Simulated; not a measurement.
# SrLiBr3 (built on the sites of a database entry of BaLiF3): phonon inputs changed

Which inputs matter for the phonons of SrLiBr3 (built on the sites of a database entry of BaLiF3), and which break the run?

Main program and level: unnamed code; DFT LDA, scalar-relativistic, plane waves, norm-conserving pseudopotentials.

This is a report of a sequence of runs, with most program output left out.

The structure was built from a prototype and need not be the compound's stable phase.

## 1. The structure

It takes space group Pm-3m (No. 221, cubic). The conventional cell has a = 4.937 Å, b = 4.937 Å, c = 4.937 Å, α = 90.00°, β = 90.00°, γ = 90.00°. Nearest to Sr lie 12 Br at 3.49 Å. Li has 6 Br at 2.47 Å nearest. Nearest to Br lie 2 Li at 2.47 Å and 4 Sr at 3.49 Å. Farther neighbours and most contacts between anions are not listed.

## 2. Zone-centre response

The cell comes from relaxations at this level that are not shown. The zone centre comes first: it holds the modes that light can see, as far as symmetry allows. The response to a homogeneous field gives the Born charges and the dielectric tensor, and its change with displacement the Raman tensors.

Input file input.yaml:

```yaml
crystal:
  lattice:
    - [4.9372379283, 0.0, 0.0]
    - [0.0, 4.9372379283, 0.0]
    - [0.0, 0.0, 4.9372379283]
  atoms:
    - { symbol: Sr, position: [0.0, 0.0, 0.0] }
    - { symbol: Li, position: [0.5, 0.5, 0.5] }
    - { symbol: Br, position: [0.0, 0.5, 0.5] }
    - { symbol: Br, position: [0.5, 0.5, 0.0] }
    - { symbol: Br, position: [0.5, 0.0, 0.5] }
kpoints:
  mp_grid: { grid: [4, 4, 4] }
hamiltonian:
  xc: lda
  pseudopotentials: { kind: nc }
scf:
  occupations: { method: fixed }
output:
  eigenvalues: true
phonons:
  method: dfpt
  dielectric: true
  rigid_motions: translations
  raman: true
```

Started as:

```sh
> dft run input.yaml --threads 8 --pin off --max-ram 14336MiB --backend cpu --events-out ev --progress --plain --runs-dir out
```

Wall time 1.7 min (8 threads of Intel Xeon Platinum 8488C (Sapphire Rapids), shared host); peak memory 3.3 GiB.

A gap read on the k-mesh alone can miss the band edges.

Numbers from this step:

```yaml
gap_on_the_k_mesh: 2.683 eV
volume_per_atom: 24.07 Å³
sum_rule_residual_before_enforcement: 6.51e-5 eV/Å²
miss_of_the_charge_sum_rule: 7.04e-5 e
estimated_error_of_the_dielectric_tensor: 0.009687
estimated_error_of_the_born_charges: 0.01055 e
point_group: m-3m
highest_optical_mode_at_the_zone_centre_no_lo_to_term: 346.6 cm⁻¹
lowest_optical_zone_centre_mode: -58.4 cm⁻¹
mean_high_frequency_dielectric_constant: 4.163
largest_born_charge_third_of_the_trace: 2.949 e
top_of_the_zone_centre_spectrum_with_the_field: 375.8 cm⁻¹
```

Without the LO-TO term. Patterns of degenerate modes are one choice out of their space. The modes at Γ (shares of kinetic energy by element, %) (negative means imaginary):

```tsv
mode	frequency (cm⁻¹)	symmetry	Sr %	Li %	Br %
1	-58.4	T1u	73	0	26
2	-58.4	T1u	73	0	26
3	-58.4	T1u	73	0	26
4	0.0	acoustic	26	2	72
5	0.0	acoustic	26	2	72
6	0.0	acoustic	26	2	72
7	29.7	T2u	0	0	100
8	29.7	T2u	0	0	100
9	29.7	T2u	0	0	100
10	121.0	T1u	1	9	90
11	121.0	T1u	1	9	90
12	121.0	T1u	1	9	90
13	346.6	T1u	0	89	11
14	346.6	T1u	0	89	11
15	346.6	T1u	0	89	11
```

Displacements in mode 1 (-58.4 cm⁻¹), the largest set to 1:
```
Sr1 -0.05 -0.34  1.00
Li2  0.01  0.07 -0.22
Br3  0.01  0.14 -0.40
Br4  0.02  0.14 -0.28
Br5  0.02  0.09 -0.40
```

Displacements in mode 12 (121.0 cm⁻¹), the largest set to 1:
```
Sr1  0.00 -0.04 -0.07
Li2  0.05  0.64  1.00
Br3  0.04 -0.25 -0.38
Br4 -0.02 -0.25  0.76
Br5 -0.02  0.49 -0.38
```

Before it was imposed, the acoustic sum rule was missed by 6.5e-5 eV/Å² and the charge sum rule by 7.0e-5 e. Small misses are needed for a sound result but don't prove that mesh and cutoff are converged. The lowest optical mode is imaginary, 58.4i cm⁻¹, so the energy falls along it.

The log warns of the k mesh: “the force constants stand on the 4×4×4 k-mesh, whose period is 12.19 times the interband length at k = (0.0000, 0.0000, 0.0000), direct gap 2.957 eV, under 14: take them and everything formed from them as unconverged”.

## 3. Phonons on a q mesh

Stability and thermal properties need the whole zone. Linear response on a 2×2×2 q mesh gives force constants as far as a supercell of that size would, and the tensors from the zone-centre run are typed in so that the long-range dipole term is interpolated apart.

input.yaml, the sections that differ from step 2:

```yaml
phonons:
  method: dfpt
  qmesh: [2, 2, 2]
  temperatures: { t_max: 1000, t_step: 50 }
  qpath:
    path:
      - [[0.0, 0.0, 0.0], [0.0, 0.5, 0.0], [0.5, 0.5, 0.0], [0.0, 0.0, 0.0], [0.5, 0.5, 0.5], [0.0, 0.5, 0.0]]
      - [[0.5, 0.5, 0.5], [0.5, 0.5, 0.0]]
    npoints: 10
  non_analytic_term:
    high_frequency_dielectric_tensor: [[4.1627, 0.0, 0.0], [0.0, 4.1627, 0.0], [0.0, 0.0, 4.1627]]
    born_effective_charges:
      - { species: Sr, tensor: [[2.9488, 0.0, 0.0], [0.0, 2.9488, 0.0], [0.0, 0.0, 2.9488]] }
      - { species: Li, tensor: [[1.13, 0.0, 0.0], [0.0, 1.13, 0.0], [0.0, 0.0, 1.13]] }
      - { species: Br, tensor: [[-1.2182, 0.0, 0.0], [0.0, -1.4303, 0.0], [0.0, 0.0, -1.4303]] }
      - { species: Br, tensor: [[-1.4303, 0.0, 0.0], [0.0, -1.4303, 0.0], [0.0, 0.0, -1.2182]] }
      - { species: Br, tensor: [[-1.4303, 0.0, 0.0], [0.0, -1.2182, 0.0], [0.0, 0.0, -1.4303]] }
    source: "zone-centre run at this cell"
# crystal, kpoints, hamiltonian, scf, output: as in step 2
```

Run time: 52 s. Hardware: 8 threads; peak memory 1.4 GiB; 6.2 min of CPU time.

This step gave:

```yaml
sum_rule_residual_before_enforcement: 7.86e-5 eV/Å²
lowest_frequency_on_the_path: -84.89 cm⁻¹
highest_frequency_on_the_path_or_at_a_solved_wavevector: 380.0 cm⁻¹
lowest_mode_on_the_q_mesh_acoustic_modes_at_gamma_apart: -84.89 cm⁻¹
```

Frequencies (cm⁻¹) solved at each irreducible wavevector; negative means imaginary. Frequencies by wavevector, by row:

```tsv
q in reciprocal lattice units	star	mode 1	mode 2	mode 3	mode 4	mode 13	mode 14	mode 15
0 0 0	1	-58.4	-58.4	-58.4	0	346.6	346.6	346.6
0 0 -0.5	3	-48	-48	18.6	18.6	348.5	348.5	366
0 -0.5 -0.5	3	-82	-39	-39	-34.6	350.7	372.3	372.3
-0.5 -0.5 -0.5	1	-84.9	-84.9	-84.9	-46.2	380	380	380
```

Symmetry leaves 4 wavevectors to solve. The lowest mode among them, the acoustic zeros apart, lies at q = (-0.5, -0.5, -0.5) and is imaginary, 84.9i cm⁻¹, so the energy falls along it.

## 4. Test: a larger cell

The change under test: a larger cell. A larger cell should soften most modes. Against the base run the input also has its own field response in place of the typed tensors and a cap on SCF iterations.

Input file input.yaml:

```yaml
crystal:
  lattice:
    - [5.233472204, 0.0, 0.0]
    - [0.0, 5.233472204, 0.0]
    - [0.0, 0.0, 5.233472204]
  atoms:
    - { symbol: Sr, position: [0.0, 0.0, 0.0] }
    - { symbol: Li, position: [0.5, 0.5, 0.5] }
    - { symbol: Br, position: [0.0, 0.5, 0.5] }
    - { symbol: Br, position: [0.5, 0.5, 0.0] }
    - { symbol: Br, position: [0.5, 0.0, 0.5] }
kpoints:
  mp_grid: { grid: [4, 4, 4] }
hamiltonian:
  xc: lda
  pseudopotentials: { kind: nc }
scf:
  occupations: { method: fixed }
  max_iter: 100
output:
  eigenvalues: true
phonons:
  method: dfpt
  dielectric: true
  rigid_motions: translations
  qmesh: [2, 2, 2]
  temperatures: { t_max: 1000, t_step: 50 }
  qpath:
    path:
      - [[0.0, 0.0, 0.0], [0.0, 0.5, 0.0], [0.5, 0.5, 0.0], [0.0, 0.0, 0.0], [0.5, 0.5, 0.5], [0.0, 0.5, 0.0]]
      - [[0.5, 0.5, 0.5], [0.5, 0.5, 0.0]]
    npoints: 10
```

It took 82 s on 8 threads; peak memory 1.9 GiB.

The run finished. A setting was moved off its sound value on purpose, so it serves as a test and not as the result.

The fault put into the input: a cell 6 % too long on each side.

## 5. Test: first element's mass doubled

The change under test: first element's mass doubled. Force constants stay, and frequencies scale with the masses. Against the base run the input also has no typed dielectric and Born tensors.

Edit input.yaml of step 4 so:

```diff
@@ -2,5 +2,5 @@
   lattice:
-    - [5.233472204, 0.0, 0.0]
-    - [0.0, 5.233472204, 0.0]
-    - [0.0, 0.0, 5.233472204]
+    - [4.9372379283, 0.0, 0.0]
+    - [0.0, 4.9372379283, 0.0]
+    - [0.0, 0.0, 4.9372379283]
   atoms:
@@ -18,3 +18,2 @@
   occupations: { method: fixed }
-  max_iter: 100
 output:
@@ -23,4 +22,2 @@
   method: dfpt
-  dielectric: true
-  rigid_motions: translations
   qmesh: [2, 2, 2]
@@ -32 +29,2 @@
     npoints: 10
+  masses: [{ species: Sr, mass: 175.24 }]
```

The job ended after 62 s (8 threads; peak memory 1.5 GiB; 7.3 min of CPU time).

Numbers from this step:

- miss of the charge sum rule: 0.01433 e
- estimated error of the dielectric tensor: 0.01334
- estimated error of the Born charges: 0.02503 e
- lowest optical zone-centre mode: -46.46 cm⁻¹
- mean high-frequency dielectric constant: 4.165
- largest Born charge (third of the trace): 2.953 e
- top of the zone-centre spectrum with the field: 375.1 cm⁻¹

Frequencies (cm⁻¹) solved at each irreducible wavevector; negative means imaginary. Frequencies by wavevector, by row:

```tsv
q in reciprocal lattice units	star	mode 1	mode 2	mode 3	mode 4	mode 13	mode 14	mode 15
0 0 0	1	-46.5	-46.5	-46.5	0	346.6	346.6	346.6
0 0 -0.5	3	-34.7	-34.7	18.6	18.6	348.5	348.5	366
0 -0.5 -0.5	3	-82	-30.3	-30.3	-24.5	350.7	371.8	371.8
-0.5 -0.5 -0.5	1	-84.9	-84.9	-84.9	-33	380	380	380
```

With first element's mass doubled the modes on the same q mesh, paired by rank, move by up to 26.1 cm⁻¹.

## 6. What came out

```yaml
highest_optical_mode_at_the_zone_centre_no_lo_to_term_base: 347 cm⁻¹
lowest_optical_zone_centre_mode_base: -58.4 cm⁻¹
highest_optical_mode_at_the_zone_centre_no_lo_to_term_first_element_s_mass_doubled: 347 cm⁻¹
lowest_optical_zone_centre_mode_first_element_s_mass_doubled: -46.5 cm⁻¹
```

In words: Of the tests that ran, the largest move (110.9 cm⁻¹) comes with a larger cell. With a larger cell the modes on the same q mesh, paired by rank, move by up to 110.9 cm⁻¹, and the result is not to be trusted. With first element's mass doubled the modes on the same q mesh, paired by rank, move by up to 26.1 cm⁻¹. The base run itself has imaginary modes: it ran to its end, but the structure is not a minimum. With the field response the log warns that the k mesh is coarse for the force constants too, so the frequencies may not be converged. The starting cell was built on a prototype and not taken from a measurement, so the phase need not exist. These are harmonic frequencies at zero temperature: anharmonic shifts, linewidths and thermal expansion are left out.

[Logs are printed without paths, hosts, clocks, repeated set-up lines and the standing remarks that a program may print on its own settings, such as how far it seeks lower states.]

[Hosts, paths, dates, database ids (printed as entryN), source tags and the programs' standing remarks are cut or masked in the printed files.]
